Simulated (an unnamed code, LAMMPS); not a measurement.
# How settings change the result for Zn44Se15S29 with crystalline order left by the classical run (88 atoms), part 2 of 3

Aim: see how far forces, energy, pressure and gap of Zn44Se15S29 with crystalline order left by the classical run (88 atoms) move when the settings change, and what each change costs. A setting counts as converged where the r.m.s. difference of forces stays under 1 % of the r.m.s. force.

unnamed code; Kohn-Sham DFT, PBE, PAW (set soft_2, large core), plane waves.

The cell: 44 Zn, 15 Se and 29 S. The quench rate of 3 K/ps is orders of magnitude faster than experiment. The starting topology of bonds comes from the classical model. Only the Γ point is sampled in the main run, in a cell whose shortest periodic width is 12 Å.

So far. Step 4 (Accuracy high): Forces differ from the reference by 0.005 meV/Å r.m.s., 0.0014 % of their size, well within a tolerance of 1 %.

### Step 5. K-mesh 2×2×2

A denser mesh tests the sampling of the Brillouin zone.

File input.yaml:

```yaml
crystal:
  lattice:
    - [12.2405, 0.0, 0.0]
    - [0.0, 12.2405, 0.0]
    - [0.0, 0.0, 12.2405]
  atoms:
    [... the 88 atom lines of step 3 ...]
kpoints:
  mp_grid: { grid: [2, 2, 2] }
hamiltonian:
  xc: pbe
  pseudopotentials: { kind: paw, core: large }
scf:
  occupations: { method: fermi_dirac, width: 0.05 }
output:
  forces: true
  stress: true
  populations: true
  dos:
    method: { smearing: { sigma: 0.08 } }
    de: 0.1
    projected: { site_lists: { S: [S], Se: [Se], Zn: [Zn] } }
  eigenvalues: true
```

The run is started by

```console
> dft run input.yaml --threads 4 --pin off --max-ram 8192MiB --backend cpu --events-out ev --progress --plain --runs-dir out
```

Numbers of over 12 decimals in the logs are rounded to 6 here.

The log of the run:

```text
[...]
Crystal: 88 atoms, lattice volume = 1833.992 Å³
Basis set: ecut = 420 eV, 35825 PW (Γ), exchange–correlation on 180×180×180 points (8 copies of the dense FFT grid, shifted against one another)
Bands: 484, of which v1, the nominal top of the filled ones, is band 396 counted from 1 (395 counted from 0)
Symmetry: 1 space group operations
[...]
k-points: 8
[...]
SCF iter   1: F=—  HF=-210930.683410 eV  |F-HF|=—  |Δ(HF+E_count)|=         —  Δρ=3.88e-2  dr2=2.82e1  ethr=3.10e-3  ⟨swp⟩=8.0  Hψ=16537  notcnv=0  defer=429
[...]
SCF iter  14: F=—  HF=-210924.509552 eV  |F-HF|=—  |Δ(HF+E_count)|=   3.33e-8  Δρ=2.10e-6  dr2=1.70e-7  ethr=1.01e-10  ⟨swp⟩=2.6  Hψ=6584  notcnv=0  defer=601
SCF iter  15: F=-210924.509552 eV  HF=-210924.509552 eV  |F-HF|=2.99e-8  |Δ(HF+E_count)|=   6.73e-8  Δρ=1.58e-6  dr2=7.02e-8  ethr=1.26e-11  ⟨swp⟩=15.0  Hψ=22626  notcnv=0
SCF 1 converged in 15 iterations: F = -210924.509552 eV  dr2 = 7.02e-8
[...]
SCF converged after 15 iterations
Free energy (F): -210924.509552 eV
[...]
Internal energy: -210924.487906 eV  (E = F + TS)
E sigma→0 (E₀):  -210924.498729 eV
Entropy (-TS):   -0.021646 eV (-0.246 meV/atom)
Fermi energy:    7.019991 eV
[...]
Σ components = -210924.509552   (vs F -210924.509552, Δ=0.00e0)
--- Forces (eV/Å), atoms counted from 1 ---
  atom   1  Zn     0.23794398     0.00499044    -0.42528955
  atom   2  Zn    -0.09915100    -0.26820630    -0.17634367
  atom   3  Zn     0.26109895     0.20402164     0.53811678
  atom   4  Zn     0.15027523     0.37128883     0.30188832
[...]
atom  88  S     -0.15544353    -0.27699011    -0.30687511
  max |Σ_I F_I| component: 2.23e-5 eV/Å
--- Stress (GPa, compression-positive) ---
        1.961245       1.187255      -1.269128
        1.187255       1.804481       1.945015
       -1.269128       1.945015       0.887443
  P = ⅓ Tr σ = 1.5511 GPa (15.511 kbar)
--- Band table (eV; the first three rows and the last of 8) ---
[...]
--- Löwdin populations: 88 sites ---
  site symbol       q [e]
     0     Zn     10.7331
     1     Zn     10.7273
     2     Zn     10.9473
[...]
87      S      7.0766
  spilling = 0.011662 (of n_electrons = 792.000000)
```

It took 2.5 min on 4 threads of AMD EPYC 9B45 (Zen 5), shared host; peak memory 7.1 GiB; 9.6 min of CPU time.

The program notes that it cut back its work space to fit the memory limit.

Forces differ from the reference by 53 meV/Å r.m.s., 16 % of their size, far over a tolerance of 1 %; the energy by -3.9 meV/atom. It took 2.5 min and 15 cycles; the reference's time can't be set against it, since the two runs asked for unlike analyses. This is the tighter run, so the reference isn't converged in this setting (nor is this run shown to be).

### Step 6. Support functions medium

With localised support functions most steps grow linearly with size, though the diagonalisation grows faster unless the density matrix is cut; this run measures error and cost at this size.

This step: Kohn-Sham DFT, PBE, PAW (set soft_2, large core), localised support functions (medium) (unnamed code).

input.yaml, the sections that differ from step 5:

```yaml
kpoints:
  mp_grid: { grid: [1, 1, 1] }
scf:
  occupations: { method: fermi_dirac, width: 0.05 }
  eigensolver: { kind: { support_functions: { accuracy: medium } } }
  max_iter: 150
output:
  forces: true
  stress: true
  populations: true
  dos:
    method: { smearing: { sigma: 0.1 } }
    de: 0.1
    projected: { site_lists: { S: [S], Se: [Se], Zn: [Zn] } }
# crystal, hamiltonian: as in step 5
```

The log of the run:

```text
Warning: scf.eigensolver.kind.support_functions: disabling space-group detection — the functions' gradient is summed over unrotated k-points, so no spatial operation reduces the k-mesh or symmetrises the density; time reversal is kept, so that k and −k are solved as one point where they differ and the mesh holds both, and exact exchange and, on two spinor components, a DFT+U term hold to it where the run has them: [...]
settings of this run that can trade accuracy for cost: scf.eigensolver.kind.support_functions [...]
[...]
Crystal: 88 atoms, lattice volume = 1833.992 Å³
Basis set: ecut = 420 eV, 35825 PW (Γ), exchange–correlation on 180×180×180 points (8 copies of the dense FFT grid, shifted against one another)
Bands: 476, of which v1, the nominal top of the filled ones, is band 396 counted from 1 (395 counted from 0)
Symmetry: 1 space group operations
k-points: 1
[...]
SCF iter   1: F=—  HF=-210854.260103 eV  |F-HF|=—  |Δ(HF+E_count)|=         —  Δρ=5.22e-2  dr2=4.88e1  ethr=1.00e-1
[...]
SCF iter  15: F=—  HF=-210924.258932 eV  |F-HF|=—  |Δ(HF+E_count)|=   5.12e-3  Δρ=1.30e-5  dr2=2.08e-6  ethr=5.24e-10  κ⁻¹=3.0e-4(r=7)
SCF iter  16: F=-210924.263218 eV  HF=-210924.263219 eV  |F-HF|=8.94e-7  |Δ(HF+E_count)|=   4.29e-3  Δρ=8.68e-6  dr2=1.11e-6  ethr=2.62e-10
SCF 1 converged in 16 iterations: F = -210924.333189 eV  dr2 = 1.11e-6
[...]
output.dos: on the support functions the solved levels are converged up to 3.769 eV from the Fermi level, so that the curves end at 3.208 eV, below the run's highest bands: a larger scf.n_extra_bands or scf.max_iter (beside forces or a stress its default or more) can extend them
SCF converged after 16 iterations
Stability not checked: this state was not tested for a lower state beside it, because the mixer in use, unlike msr1, does not test its closes by its own steps (another_mixer; see scf.mixing.algorithm and scf.lower_state_search)
Free energy (F): -210924.333189 eV
[...]
Internal energy: -210924.304191 eV  (E = F + TS)
E sigma→0 (E₀):  -210924.318690 eV
Entropy (-TS):   -0.028998 eV (-0.330 meV/atom)
Fermi energy:    6.836738 eV
[...]
Σ components = -210924.333189   (vs F -210924.333189, Δ=0.00e0)
--- Forces (eV/Å), atoms counted from 1 ---
  atom   1  Zn     0.24152406     0.00710473    -0.44997645
  atom   2  Zn    -0.09671468    -0.26471552    -0.18867716
  atom   3  Zn     0.20993933     0.27179050     0.53521267
  atom   4  Zn     0.17615839     0.32529470     0.18581171
[...]
atom  88  S     -0.19448692    -0.26685163    -0.31012803
  max |Σ_I F_I| component: 6.58e-3 eV/Å
--- Stress (GPa, compression-positive) ---
        2.001761       1.235237      -1.300344
        1.235238       1.773152       2.060734
       -1.300345       2.060735       0.874405
  P = ⅓ Tr σ = 1.5498 GPa (15.498 kbar)
--- Band table (eV) ---
[...]
guard bands above this table: 32 of the run's 476 bands (output.publish_guard_bands: true publishes all)
--- Löwdin populations: 88 sites ---
  site symbol       q [e]
     0     Zn     10.7328
     1     Zn     10.7271
     2     Zn     10.9570
[...]
87      S      7.0792
  spilling = 0.011645 (of n_electrons = 792.000000)
[...]
```

Elapsed: 78 s, on 4 threads; peak memory 3 GiB.

The program notes that the band table was not solved further than the SCF left it and it switched symmetry off.

Keys that differ from the reference: support_functions.accuracy = "medium" and scf.max_iter = 150.

Forces differ from the reference by 0.65 meV/Å r.m.s., 0.20 % of their size, well within a tolerance of 1 %; the energy by -1.9 meV/atom. It took 78 s and 16 cycles; the reference's time can't be set against it, since the two runs asked for unlike analyses.

### Step 7. Cutoff 500 eV

A higher cutoff tests whether the basis of the reference is converged. It goes from 420 to 500 eV.

This step: Kohn-Sham DFT, PBE, PAW (set soft_2, large core), plane waves (unnamed code).

input.yaml, the sections that differ from step 6:

```yaml
scf:
  occupations: { method: fermi_dirac, width: 0.05 }
output:
  forces: true
  stress: true
  populations: intrinsic
  dos:
    method: { smearing: { sigma: 0.15 } }
    de: 0.1
    projected: { site_lists: { S: [S], Se: [Se], Zn: [Zn] } }
  eigenvalues: true
basis:
  ecutwfc: "500 eV"
# crystal, kpoints, hamiltonian: as in step 6
```

The log of the run:

```text
[...]
Crystal: 88 atoms, lattice volume = 1833.992 Å³
Basis set: ecut = 500 eV, 46681 PW (Γ), exchange–correlation on 180×180×180 points (8 copies of the dense FFT grid, shifted against one another)
Bands: 484, of which v1, the nominal top of the filled ones, is band 396 counted from 1 (395 counted from 0)
Symmetry: 1 space group operations
[...]
k-points: 1
[...]
SCF iter   1: F=—  HF=-210930.566633 eV  |F-HF|=—  |Δ(HF+E_count)|=         —  Δρ=3.91e-2  dr2=2.82e1  ethr=3.10e-3  ⟨swp⟩=8.0  Hψ=2068  notcnv=0  defer=65
[...]
SCF iter  14: F=—  HF=-210924.291759 eV  |F-HF|=—  |Δ(HF+E_count)|=   1.51e-7  Δρ=1.66e-6  dr2=1.05e-7  ethr=1.02e-10  ⟨swp⟩=3.0  Hψ=925  notcnv=0  defer=78
SCF iter  15: F=-210924.291759 eV  HF=-210924.291759 eV  |F-HF|=8.22e-8  |Δ(HF+E_count)|=   1.50e-7  Δρ=2.30e-6  dr2=7.74e-8  ethr=1.26e-11  ⟨swp⟩=16.0  Hψ=3220  notcnv=0
SCF 1 converged in 15 iterations: F = -210924.291759 eV  dr2 = 7.74e-8
[...]
SCF converged after 15 iterations
Free energy (F): -210924.291759 eV
[...]
Internal energy: -210924.262501 eV  (E = F + TS)
E sigma→0 (E₀):  -210924.277130 eV
Entropy (-TS):   -0.029258 eV (-0.332 meV/atom)
Fermi energy:    6.836308 eV
[...]
Σ components = -210924.291759   (vs F -210924.291759, Δ=0.00e0)
--- Forces (eV/Å), atoms counted from 1 ---
  atom   1  Zn     0.24271407     0.00684145    -0.44876472
  atom   2  Zn    -0.09713708    -0.26550802    -0.18776678
  atom   3  Zn     0.20912743     0.27225911     0.53443445
  atom   4  Zn     0.17558010     0.32557588     0.18595841
[...]
atom  88  S     -0.19489381    -0.26713978    -0.31055456
  max |Σ_I F_I| component: 2.02e-5 eV/Å
--- Stress (GPa, compression-positive) ---
        1.987130       1.234738      -1.300347
        1.234738       1.758302       2.060725
       -1.300347       2.060725       0.859318
  P = ⅓ Tr σ = 1.5349 GPa (15.349 kbar)
--- Band table (eV) ---
[...]
--- intrinsic populations: 88 sites ---
  site symbol       q [e]
     0     Zn     10.7598
     1     Zn     10.7549
     2     Zn     11.0131
[...]
87      S      7.2513
  spilling = 0.000000 (of n_electrons = 792.000000)
```

Elapsed: 20 s, on 4 threads; peak memory 3.3 GiB; 76 s of CPU time.

Forces differ from the reference by 0.25 meV/Å r.m.s., 0.079 % of their size, well within a tolerance of 1 %; the energy by -1.4 meV/atom.

### Step 8. Support functions low

With localised support functions most steps grow linearly with size, though the diagonalisation grows faster unless the density matrix is cut; this run measures error and cost at this size.

This step: Kohn-Sham DFT, PBE, PAW (set soft_2, large core), localised support functions (low) (unnamed code).

input.yaml, the sections that differ from step 7:

```yaml
scf:
  occupations: { method: fermi_dirac, width: 0.05 }
  eigensolver: { kind: { support_functions: { accuracy: low } } }
  max_iter: 150
output:
  forces: true
  stress: true
  populations: true
  dos:
    method: { smearing: { sigma: 0.1 } }
    de: 0.1
    projected: { site_lists: { S: [S], Se: [Se], Zn: [Zn] } }
# crystal, kpoints, hamiltonian: as in step 7
# basis: removed
```

The log of the run:

```text
[...]
Crystal: 88 atoms, lattice volume = 1833.992 Å³
Basis set: ecut = 420 eV, 35825 PW (Γ), exchange–correlation on 180×180×180 points (8 copies of the dense FFT grid, shifted against one another)
Bands: 476, of which v1, the nominal top of the filled ones, is band 396 counted from 1 (395 counted from 0)
Symmetry: 1 space group operations
k-points: 1
[...]
SCF iter   1: F=—  HF=-210854.260103 eV  |F-HF|=—  |Δ(HF+E_count)|=         —  Δρ=5.22e-2  dr2=4.88e1  ethr=1.00e-1
[...]
SCF iter  12: F=—  HF=-210924.239766 eV  |F-HF|=—  |Δ(HF+E_count)|=   1.02e-2  Δρ=1.60e-4  dr2=2.62e-4  ethr=4.04e-8  κ⁻¹=7.5e-6(r=7)
SCF iter  13: F=-210924.247551 eV  HF=-210924.247568 eV  |F-HF|=1.73e-5  |Δ(HF+E_count)|=   7.80e-3  Δρ=2.97e-5  dr2=1.21e-5  ethr=3.31e-8
SCF 1 converged in 13 iterations: F = -210924.333112 eV  dr2 = 1.21e-5
[...]
SCF converged after 13 iterations
[...]
Free energy (F): -210924.333112 eV
[...]
Internal energy: -210924.304171 eV  (E = F + TS)
E sigma→0 (E₀):  -210924.318642 eV
Entropy (-TS):   -0.028941 eV (-0.329 meV/atom)
Fermi energy:    6.836668 eV
[...]
Σ components = -210924.333112   (vs F -210924.333112, Δ=0.00e0)
--- Forces (eV/Å), atoms counted from 1 ---
  atom   1  Zn     0.24149851     0.00701707    -0.45014612
  atom   2  Zn    -0.09673565    -0.26469961    -0.18878051
  atom   3  Zn     0.20996414     0.27171311     0.53541389
  atom   4  Zn     0.17627155     0.32538208     0.18587908
[...]
atom  88  S     -0.19408124    -0.26666211    -0.31028901
  max |Σ_I F_I| component: 8.77e-3 eV/Å
--- Stress (GPa, compression-positive) ---
        2.005422       1.235120      -1.300316
        1.235121       1.776608       2.060661
       -1.300317       2.060662       0.877842
  P = ⅓ Tr σ = 1.5533 GPa (15.533 kbar)
--- Band table (eV) ---
[...]
--- Löwdin populations: 88 sites ---
  site symbol       q [e]
     0     Zn     10.7328
     1     Zn     10.7271
     2     Zn     10.9571
[...]
87      S      7.0792
  spilling = 0.011645 (of n_electrons = 792.000000)
[...]
```

Wall time 63 s (4 threads); peak memory 3 GiB; 4 min of CPU time.

Keys that differ from the reference: support_functions.accuracy = "low" and scf.max_iter = 150.

Forces differ from the reference by 0.72 meV/Å r.m.s., 0.22 % of their size, well within a tolerance of 1 %; the energy by -1.9 meV/atom. It took 63 s and 13 cycles; the reference's time can't be set against it, since the two runs asked for unlike analyses.

### Step 9. Functional r2SCAN (small core, 500 eV)

The meta-GGA r2SCAN uses the kinetic energy density as well as the density and its gradient. Besides, the potentials change from large to small cores and the cutoff goes from 420 to 500 eV.

This step: Kohn-Sham DFT, r2SCAN, PAW (set soft_2), plane waves (unnamed code).

input.yaml, the sections that differ from step 8:

```yaml
hamiltonian:
  xc: r2scan
scf:
  occupations: { method: fermi_dirac, width: 0.05 }
output:
  forces: true
  stress: true
  populations: true
  dos:
    method: { smearing: { sigma: 0.1 } }
    de: 0.1
    projected: { site_lists: { S: [S], Se: [Se], Zn: [Zn] } }
  eigenvalues: true
# crystal, kpoints: as in step 8
```

The log of the run:

```text
[...]
Crystal: 88 atoms, lattice volume = 1833.992 Å³
Basis set: ecut = 500 eV, 46681 PW (Γ), exchange–correlation on 360×360×360 points (64 copies of the dense FFT grid, shifted against one another)
Bands: 566, of which v1, the nominal top of the filled ones, is band 471 counted from 1 (470 counted from 0)
Symmetry: 1 space group operations
[...]
k-points: 1
[...]
SCF iter   1: F=—  HF=-254836.320128 eV  |F-HF|=—  |Δ(HF+E_count)|=         —  Δρ=1.52e-2  dr2=2.25e0  dr2_τ=2.60e-1  ethr=1.77e-3  ⟨swp⟩=6.0  Hψ=2327  notcnv=0  defer=26
[...]
SCF iter  11: F=—  HF=-254836.167910 eV  |F-HF|=—  |Δ(HF+E_count)|=   3.89e-7  Δρ=4.82e-6  dr2=3.03e-7  dr2_τ=3.82e-9  ethr=8.75e-11  ⟨swp⟩=2.0  Hψ=954  notcnv=0  defer=85
SCF iter  12: F=-254836.167910 eV  HF=-254836.167910 eV  |F-HF|=1.11e-8  |Δ(HF+E_count)|=   1.33e-7  Δρ=1.28e-6  dr2=4.23e-8  dr2_τ=5.60e-10  ethr=1.06e-11  ⟨swp⟩=10.0  Hψ=3395  notcnv=0
SCF 1 converged in 12 iterations: F = -254836.167910 eV  dr2 = 4.23e-8
[...]
SCF converged after 12 iterations
Free energy (F): -254836.167910 eV
[...]
Internal energy: -254836.157556 eV  (E = F + TS)
E sigma→0 (E₀):  -254836.162733 eV
Entropy (-TS):   -0.010354 eV (-0.118 meV/atom)
Fermi energy:    7.336694 eV
[...]
Σ components = -254836.167910   (vs F -254836.167910, Δ=0.00e0)
--- Forces (eV/Å), atoms counted from 1 ---
  atom   1  Zn     0.19859498     0.05493513    -0.46717780
  atom   2  Zn    -0.06686742    -0.24746902    -0.14786763
  atom   3  Zn     0.20388032     0.26184029     0.43275338
  atom   4  Zn     0.20982318     0.41979759     0.31348842
[...]
atom  88  S     -0.22764460    -0.29970196    -0.32826662
  max |Σ_I F_I| component: 4.73e-5 eV/Å
--- Stress (GPa, compression-positive) ---
       -0.197483       1.274253      -1.388306
        1.274253      -0.340975       2.117442
       -1.388306       2.117442      -1.401762
  P = ⅓ Tr σ = -0.6467 GPa (-6.467 kbar)
--- Band table (eV) ---
[...]
--- Löwdin populations: 88 sites ---
  site symbol       q [e]
     0     Zn     10.7022
     1     Zn     10.7018
     2     Zn     10.9312
[...]
87      S      7.1139
  spilling = 0.009319 (of n_electrons = 942.000000)
```

The job ended after 36 s (4 threads; peak memory 5.5 GiB).

Keys that differ from the reference: hamiltonian.pseudopotentials.core removed, hamiltonian.pseudopotentials.kind removed and hamiltonian.xc = "r2scan".

Forces differ from the reference by 57 meV/Å r.m.s., 18 % of their size; the pressure by -2.2 GPa and the gap by +0.13 eV. It took 36 s and 12 cycles; the reference's time can't be set against it, since the two runs asked for unlike analyses.

### Step 10. Cost against change

Differences are against the plane-wave reference (Kohn-Sham DFT, PBE, PAW (set soft_2, large core), plane waves), whose r.m.s. force component is 0.322 eV/Å. Energies are set beside the reference only for runs with its functional, potentials and electron count. The program adds a Pulay correction for the finite basis to its stress, so pressure follows the cutoff otherwise than in a code without one. Times are for 4 threads of AMD EPYC 9B45 (Zen 5), shared host. The reference's time includes ELF and grids, which some other runs skip.

| run | Δ force, r.m.s. (meV/Å) | share of r.m.s. force (%) | Δ energy (meV/atom) | Δ pressure (GPa) | Δ gap (eV) | cycles | time | host memory (GiB) |
| --- | --- | --- | --- | --- | --- | --- | --- | --- |
| reference | - | - | - | - | - | 14 | 17 s | 2.8 |
| accuracy high | 0.005 | 0.0014 | 0 | 1.0e-4 | 0 | 19 | 20 s | 2.8 |
| k-mesh 2×2×2 | 52.7 | 16.3 | -3.87 | 0.0082 | - | 15 | 2.5 min | 7.1 |
| support functions medium | 0.647 | 0.201 | -1.86 | 0.0069 | 0.0014 | 16 | 78 s | 3.0 |
| cutoff 500 eV | 0.254 | 0.0787 | -1.39 | -0.008 | 2.0e-4 | 15 | 20 s | 3.3 |
| support functions low | 0.721 | 0.224 | -1.86 | 0.0104 | 0.0017 | 13 | 63 s | 3.0 |
| functional r2SCAN (small core, 500 eV) | 56.8 | 17.6 | - | -2.19 | 0.134 | 12 | 36 s | 5.5 |

(Continued in part 3 of 3.)

[Logs are printed without paths, hosts, clocks, repeated set-up lines and the standing remarks that a program may print on its own settings, such as how far it seeks lower states.]

[Hosts, paths, dates, database ids (printed as entryN), source tags and the programs' standing remarks are cut or masked in the printed files.]
